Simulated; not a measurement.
## Neighbourhoods of single atoms in liquid SrI2 from DFT dynamics (135 atoms)

Density of this cell: 4.01 g/cm³. The cell holds 135 atoms: 45 Sr and 90 I. Cell: a = 18.535 Å, b = 18.535 Å, c = 18.535 Å, α = 90.0°, β = 90.0°, γ = 90.0°. The starting structure: 135 atoms (45 Sr, 90 I) packed at random in a cube at 4.01 g/cm³ and pushed apart as soft spheres, cations and anions kept from their own kind; a start for melting by ab initio MD, not an equilibrated structure. The density is the measured one of the melt at 900 K (4.0065 g/cm³).

Computed with an electronic-structure code: Kohn-Sham DFT, PBE+D3(BJ), PAW (set soft_2, large core), plane waves; cutoff 420 eV, Γ point, fermi-dirac smearing of 0.078 eV. Geometry: the last frame of 3060 fs of DFT dynamics near 902 K.

The whole cell was solved; only parts of it are printed.

The surroundings of I76, which has 5 bonded neighbours where the commonest count for I is 3, nearest first, numbered as they follow in the input and with coordinates relative to it.

| atom | x | y | z | distance (Å) | bonds | Löwdin charge (e) | Fx | Fy | Fz (eV/Å) |
| --- | --- | --- | --- | --- | --- | --- | --- | --- | --- |
| I76 | 0.00 | 0.00 | 0.00 | 0.00 | 5 | -0.65 | -0.36 | -0.26 | -0.61 |
| Sr44 | -1.80 | -2.48 | -1.15 | 3.27 | 7 | 1.58 | 1.07 | 0.07 | 0.26 |
| I46 | 0.94 | 2.92 | 1.79 | 3.55 | 3 | -0.65 | 0.30 | 0.36 | 0.83 |
| Sr22 | -0.94 | 1.40 | -3.25 | 3.66 | 7 | 1.60 | 0.30 | -0.13 | 0.08 |
| Sr15 | 2.77 | -1.40 | -2.15 | 3.78 | 8 | 1.59 | -0.09 | 1.68 | 0.98 |
| I48 | 3.70 | -1.16 | 1.10 | 4.03 | 3 | -0.66 | 0.28 | -0.51 | -0.18 |
| I57 | 1.05 | -3.65 | -1.53 | 4.10 | 2 | -0.66 | -0.15 | -1.46 | 0.28 |
| Sr6 | -1.34 | -0.96 | 3.94 | 4.27 | 7 | 1.59 | -0.15 | -0.26 | -0.64 |
| Sr45 | 2.96 | 0.87 | 3.18 | 4.43 | 7 | 1.57 | 0.15 | 0.71 | 0.26 |
| I99 | -3.55 | -2.03 | 1.71 | 4.44 | 3 | -0.65 | -0.06 | 0.87 | -0.38 |
| I105 | -3.68 | -0.68 | -2.47 | 4.49 | 4 | -0.65 | -1.30 | 0.55 | -0.63 |
| I63 | 2.16 | 3.79 | -1.53 | 4.62 | 3 | -0.66 | 0.52 | 0.06 | -0.10 |
| I129 | -0.35 | -1.51 | -4.45 | 4.71 | 4 | -0.67 | 0.14 | -0.55 | -0.07 |
| I74 | -2.85 | 2.55 | 3.30 | 5.05 | 3 | -0.68 | -0.19 | 0.12 | -0.10 |
| I97 | -1.71 | 4.23 | -2.42 | 5.16 | 2 | -0.67 | -0.23 | 0.23 | 0.40 |
| I87 | -4.71 | 2.22 | -0.41 | 5.22 | 4 | -0.64 | -0.74 | 0.53 | 0.12 |
| I131 | 1.47 | -3.27 | 3.97 | 5.35 | 4 | -0.66 | -0.08 | 0.55 | 0.36 |
| Sr14 | -2.42 | 4.74 | 0.97 | 5.41 | 7 | 1.58 | 0.46 | -0.01 | -0.56 |
| I51 | 2.22 | 1.42 | -4.77 | 5.45 | 4 | -0.66 | 0.01 | 0.20 | -0.01 |
| I72 | -2.69 | -5.09 | -0.08 | 5.76 | 3 | -0.69 | -0.55 | -1.31 | 0.16 |
| I62 | 5.47 | 0.45 | -2.85 | 6.19 | 4 | -0.65 | 0.23 | 0.43 | 0.03 |
| I94 | 0.60 | 0.66 | 6.21 | 6.27 | 5 | -0.65 | 0.14 | -0.01 | -0.31 |
| I132 | -1.97 | -4.55 | 4.00 | 6.37 | 3 | -0.64 | -0.07 | 0.15 | 0.46 |
| Sr26 | -6.31 | -1.06 | -0.24 | 6.40 | 6 | 1.59 | 0.11 | 0.28 | 0.26 |
| Sr9 | 3.67 | 5.21 | 1.17 | 6.48 | 7 | 1.58 | -0.44 | -0.81 | 0.27 |
| I123 | 5.81 | 2.72 | 0.96 | 6.49 | 3 | -0.68 | -0.02 | -0.10 | -0.26 |

The column of bonds counts only the pairs I-Sr within 4.43 Å; other neighbours, such as metal atoms beside each other in a compound, aren't counted, and periodic images can show an atom twice.

The surroundings of Sr19, which bears the longest force, nearest first, numbered as they follow in the input and with coordinates relative to it.

| atom | x | y | z | distance (Å) | bonds | Löwdin charge (e) | Fx | Fy | Fz (eV/Å) |
| --- | --- | --- | --- | --- | --- | --- | --- | --- | --- |
| Sr19 | 0.00 | 0.00 | 0.00 | 0.00 | 7 | 1.57 | 1.74 | 0.13 | -0.91 |
| I135 | -2.54 | 0.79 | 1.11 | 2.89 | 4 | -0.65 | -1.27 | 0.31 | 0.76 |
| I65 | -0.09 | -3.00 | -0.96 | 3.15 | 3 | -0.65 | -0.62 | -0.25 | 0.71 |
| I107 | 1.19 | -1.34 | 2.71 | 3.25 | 3 | -0.64 | -0.22 | 0.00 | -0.24 |
| I83 | 3.11 | -1.08 | -1.04 | 3.46 | 3 | -0.64 | 0.39 | 0.53 | 0.51 |
| I121 | 1.95 | 2.64 | 1.42 | 3.57 | 5 | -0.65 | -0.09 | -0.26 | 0.38 |
| I92 | -1.04 | 3.12 | -2.01 | 3.86 | 3 | -0.68 | -0.16 | 0.33 | 0.24 |
| I127 | 0.47 | 0.24 | -4.01 | 4.04 | 4 | -0.64 | -1.57 | -0.15 | 0.84 |
| Sr24 | -1.87 | -2.54 | 2.71 | 4.16 | 7 | 1.58 | 0.40 | -0.12 | 0.01 |
| Sr33 | -0.72 | 4.07 | 2.47 | 4.81 | 7 | 1.56 | -0.04 | -0.45 | -0.15 |
| I81 | -0.79 | 1.39 | 4.71 | 4.97 | 4 | -0.64 | 0.18 | 0.56 | 0.06 |
| Sr7 | -0.78 | -3.13 | -3.94 | 5.09 | 6 | 1.59 | -0.48 | 0.23 | -0.43 |
| I95 | -4.62 | -0.89 | -2.14 | 5.17 | 3 | -0.66 | -0.68 | 0.04 | 0.16 |
| Sr35 | 3.23 | -0.73 | -4.10 | 5.27 | 7 | 1.54 | 1.26 | -0.69 | -0.46 |
| Sr43 | 1.41 | 3.58 | -4.07 | 5.60 | 8 | 1.58 | -0.20 | -0.04 | -0.43 |
| Sr13 | 5.38 | 1.50 | -0.65 | 5.62 | 7 | 1.58 | -0.08 | -0.37 | 0.65 |
| I86 | -4.91 | -2.63 | 1.41 | 5.74 | 3 | -0.67 | 0.00 | -0.21 | 0.15 |
| I78 | 3.05 | 4.63 | -1.57 | 5.76 | 4 | -0.66 | 0.33 | 0.70 | -0.07 |
| Sr36 | 2.96 | 1.11 | 5.01 | 5.92 | 7 | 1.59 | -0.04 | 0.13 | -0.70 |
| I49 | 5.47 | -0.10 | 2.37 | 5.97 | 4 | -0.68 | -0.04 | -0.18 | -0.12 |
| I118 | 2.23 | -3.84 | -3.99 | 5.97 | 3 | -0.64 | 0.45 | -0.45 | -0.33 |
| Sr17 | -4.49 | 1.72 | 3.87 | 6.18 | 7 | 1.57 | 0.83 | 0.03 | 0.71 |
| I114 | -3.62 | -1.15 | 5.00 | 6.28 | 4 | -0.64 | -0.45 | -0.26 | 0.12 |
| I126 | -3.56 | 4.99 | 1.55 | 6.32 | 4 | -0.66 | 0.31 | 0.18 | -0.47 |
| I64 | 4.75 | 2.17 | -3.65 | 6.37 | 4 | -0.61 | 0.16 | -0.45 | -0.76 |

The column of bonds counts only the pairs I-Sr within 4.43 Å; other neighbours, such as metal atoms beside each other in a compound, aren't counted, and periodic images can show an atom twice.

Local excerpt of 26 atoms (numbers count through the whole input) about I64, whose charge lies farthest from its element's mean; x, y, z are measured from there.

| atom | x | y | z | distance (Å) | bonds | Löwdin charge (e) | Fx | Fy | Fz (eV/Å) |
| --- | --- | --- | --- | --- | --- | --- | --- | --- | --- |
| I64 | 0.00 | 0.00 | 0.00 | 0.00 | 4 | -0.61 | 0.16 | -0.45 | -0.76 |
| Sr13 | 0.63 | -0.67 | 3.01 | 3.14 | 7 | 1.58 | -0.08 | -0.37 | 0.65 |
| Sr35 | -1.52 | -2.90 | -0.44 | 3.30 | 7 | 1.54 | 1.26 | -0.69 | -0.46 |
| Sr14 | 2.29 | -2.05 | -1.87 | 3.61 | 7 | 1.58 | 0.46 | -0.01 | -0.56 |
| I78 | -1.70 | 2.46 | 2.08 | 3.65 | 4 | -0.66 | 0.33 | 0.70 | -0.07 |
| Sr43 | -3.34 | 1.41 | -0.41 | 3.65 | 8 | 1.58 | -0.20 | -0.04 | -0.43 |
| I130 | 2.37 | 3.36 | 0.45 | 4.14 | 3 | -0.67 | -0.58 | 0.01 | -0.36 |
| I113 | 1.05 | 0.67 | -4.05 | 4.24 | 3 | -0.68 | -0.04 | -0.02 | 0.09 |
| I91 | -2.80 | -0.86 | -3.25 | 4.37 | 4 | -0.67 | 0.49 | 0.39 | -0.42 |
| I133 | -1.21 | 3.66 | -2.18 | 4.42 | 4 | -0.67 | 0.01 | 0.16 | 0.35 |
| I83 | -1.64 | -3.24 | 2.61 | 4.48 | 3 | -0.64 | 0.39 | 0.53 | 0.51 |
| I74 | 1.86 | -4.24 | 0.46 | 4.66 | 3 | -0.68 | -0.19 | 0.12 | -0.10 |
| I127 | -4.28 | -1.93 | -0.35 | 4.70 | 4 | -0.64 | -1.57 | -0.15 | 0.84 |
| I122 | 4.80 | 0.06 | -0.74 | 4.86 | 3 | -0.67 | -0.14 | -0.97 | -1.10 |
| I90 | 3.86 | -1.24 | 2.88 | 4.97 | 2 | -0.69 | 0.12 | 0.01 | 0.28 |
| Sr1 | 2.21 | 3.45 | -3.10 | 5.14 | 6 | 1.59 | 0.26 | 0.09 | 0.21 |
| I112 | 1.04 | 1.71 | 5.20 | 5.57 | 3 | -0.67 | 0.29 | -0.40 | 0.28 |
| Sr4 | -0.23 | 5.55 | 0.58 | 5.59 | 7 | 1.59 | 0.50 | -0.21 | 0.15 |
| I87 | 0.00 | -4.58 | -3.25 | 5.61 | 4 | -0.64 | -0.74 | 0.53 | 0.12 |
| I121 | -2.80 | 0.47 | 5.07 | 5.82 | 5 | -0.65 | -0.09 | -0.26 | 0.38 |
| Sr21 | -2.37 | 2.28 | -4.96 | 5.95 | 7 | 1.57 | 0.31 | 0.58 | 0.72 |
| Sr5 | 5.38 | 2.47 | 0.75 | 5.97 | 6 | 1.58 | 0.35 | 1.41 | 0.93 |
| I92 | -5.79 | 0.96 | 1.65 | 6.10 | 3 | -0.68 | -0.16 | 0.33 | 0.24 |
| Sr19 | -4.75 | -2.17 | 3.65 | 6.37 | 7 | 1.57 | 1.74 | 0.13 | -0.91 |
| Sr28 | -1.37 | 3.64 | 5.18 | 6.48 | 7 | 1.57 | 0.05 | 0.00 | 0.14 |
| I49 | 0.72 | -2.27 | 6.03 | 6.48 | 4 | -0.68 | -0.04 | -0.18 | -0.12 |

The column of bonds counts only the pairs I-Sr within 4.43 Å; other neighbours, such as metal atoms beside each other in a compound, aren't counted, and periodic images can show an atom twice.

The surroundings of I81, picked at random, nearest first, numbered as they follow in the input and with coordinates relative to it.

| atom | x | y | z | distance (Å) | bonds | Löwdin charge (e) | Fx | Fy | Fz (eV/Å) |
| --- | --- | --- | --- | --- | --- | --- | --- | --- | --- |
| I81 | 0.00 | 0.00 | 0.00 | 0.00 | 4 | -0.64 | 0.18 | 0.56 | 0.06 |
| Sr16 | -0.63 | 1.33 | 2.91 | 3.26 | 5 | 1.60 | -0.68 | 0.14 | -0.19 |
| Sr33 | 0.07 | 2.68 | -2.24 | 3.50 | 7 | 1.56 | -0.04 | -0.45 | -0.15 |
| Sr36 | 3.75 | -0.27 | 0.30 | 3.77 | 7 | 1.59 | -0.04 | 0.13 | -0.70 |
| Sr17 | -3.70 | 0.33 | -0.83 | 3.81 | 7 | 1.57 | 0.83 | 0.03 | 0.71 |
| I114 | -2.83 | -2.54 | 0.29 | 3.82 | 4 | -0.64 | -0.45 | -0.26 | 0.12 |
| I107 | 1.98 | -2.73 | -2.00 | 3.92 | 3 | -0.64 | -0.22 | 0.00 | -0.24 |
| I135 | -1.75 | -0.60 | -3.60 | 4.05 | 4 | -0.65 | -1.27 | 0.31 | 0.76 |
| I55 | 2.42 | 0.96 | 3.19 | 4.12 | 4 | -0.64 | 0.44 | -0.25 | -0.69 |
| I125 | -2.63 | 3.14 | 0.82 | 4.18 | 4 | -0.63 | -0.37 | -0.59 | 0.35 |
| I73 | -0.34 | -1.76 | 3.96 | 4.35 | 3 | -0.66 | -0.24 | -0.03 | 0.04 |
| I121 | 2.74 | 1.25 | -3.29 | 4.46 | 5 | -0.65 | -0.09 | -0.26 | 0.38 |
| Sr24 | -1.08 | -3.93 | -1.99 | 4.54 | 7 | 1.58 | 0.40 | -0.12 | 0.01 |
| I124 | 3.24 | -2.88 | 1.72 | 4.66 | 2 | -0.65 | 0.02 | -0.46 | 0.81 |
| I101 | 0.48 | 4.83 | -0.17 | 4.86 | 3 | -0.66 | 0.57 | 0.66 | 0.23 |
| Sr19 | 0.79 | -1.39 | -4.71 | 4.97 | 7 | 1.57 | 1.74 | 0.13 | -0.91 |
| I80 | -0.23 | -5.19 | 0.86 | 5.26 | 3 | -0.67 | -0.28 | -0.60 | 0.01 |
| I126 | -2.76 | 3.60 | -3.16 | 5.53 | 4 | -0.66 | 0.31 | 0.18 | -0.47 |
| I77 | -5.26 | 0.02 | 2.10 | 5.66 | 3 | -0.64 | 0.21 | 0.00 | -0.49 |
| Sr41 | -3.66 | -2.35 | 3.67 | 5.69 | 7 | 1.57 | -0.35 | -0.27 | 0.32 |
| I117 | 4.39 | 4.18 | 0.12 | 6.06 | 3 | -0.65 | 0.38 | -0.06 | 0.00 |
| Sr23 | 2.66 | -2.68 | 5.07 | 6.33 | 6 | 1.59 | 0.05 | -0.19 | -0.44 |

The column of bonds counts only the pairs I-Sr within 4.43 Å; other neighbours, such as metal atoms beside each other in a compound, aren't counted, and periodic images can show an atom twice.

Neighbours are counted within 4.43 Å (I-Sr), the cutoffs taken from the dynamics.

Length of the force by element and coordination:

| element | coordination | atoms | mean length of the force (eV/Å) | spread | least | most |
| --- | --- | --- | --- | --- | --- | --- |
| I | all | 90 | 0.715 | 0.381 | 0.0956 | 1.92 |
| I | 2 | 9 | 0.671 | 0.371 | 0.231 | 1.50 |
| I | 3 | 44 | 0.692 | 0.340 | 0.0957 | 1.47 |
| I | 4 | 32 | 0.753 | 0.420 | 0.196 | 1.92 |
| I | 5 | 5 | 0.750 | 0.444 | 0.336 | 1.60 |
| Sr | all | 45 | 0.747 | 0.449 | 0.148 | 1.97 |
| Sr | 5 | 3 | 0.593 | 0.0882 | 0.517 | 0.717 |
| Sr | 6 | 9 | 0.609 | 0.419 | 0.221 | 1.72 |
| Sr | 7 | 30 | 0.787 | 0.427 | 0.148 | 1.97 |
| Sr | 8 | 3 | 0.910 | 0.737 | 0.306 | 1.95 |

Löwdin charges by element and coordination (they lack the spilled electrons, 0.089 e an atom on average):

| element | coordination | atoms | mean charge (e) | spread | least | most |
| --- | --- | --- | --- | --- | --- | --- |
| I | all | 90 | -0.656 | 0.0168 | -0.694 | -0.615 |
| I | 2 | 9 | -0.665 | 0.0162 | -0.694 | -0.642 |
| I | 3 | 44 | -0.657 | 0.018 | -0.694 | -0.620 |
| I | 4 | 32 | -0.653 | 0.0154 | -0.675 | -0.615 |
| I | 5 | 5 | -0.654 | - | -0.661 | -0.651 |
| Sr | all | 45 | 1.58 | 0.0139 | 1.54 | 1.61 |
| Sr | 5 | 3 | 1.59 | 0.0178 | 1.56 | 1.60 |
| Sr | 6 | 9 | 1.59 | - | 1.58 | 1.60 |
| Sr | 7 | 30 | 1.58 | 0.014 | 1.54 | 1.61 |
| Sr | 8 | 3 | 1.58 | - | 1.57 | 1.59 |

Only the Γ point is sampled, in a cell whose shortest periodic width is 19 Å. The Löwdin charges lack the electrons that the projection spills, 0.089 e an atom on average.

Cost of the run (SCF and DOS, PBE+D3(BJ), SrI2, 135 atoms, k-mesh 1×1×1, cutoff 420 eV): 4.3 s of wall time on 1 × NVIDIA GB200 with 32 threads of Arm Neoverse V2, shared host.

[Hosts, paths, dates, database ids (printed as entryN), source tags and the programs' standing remarks are cut or masked in the printed files.]
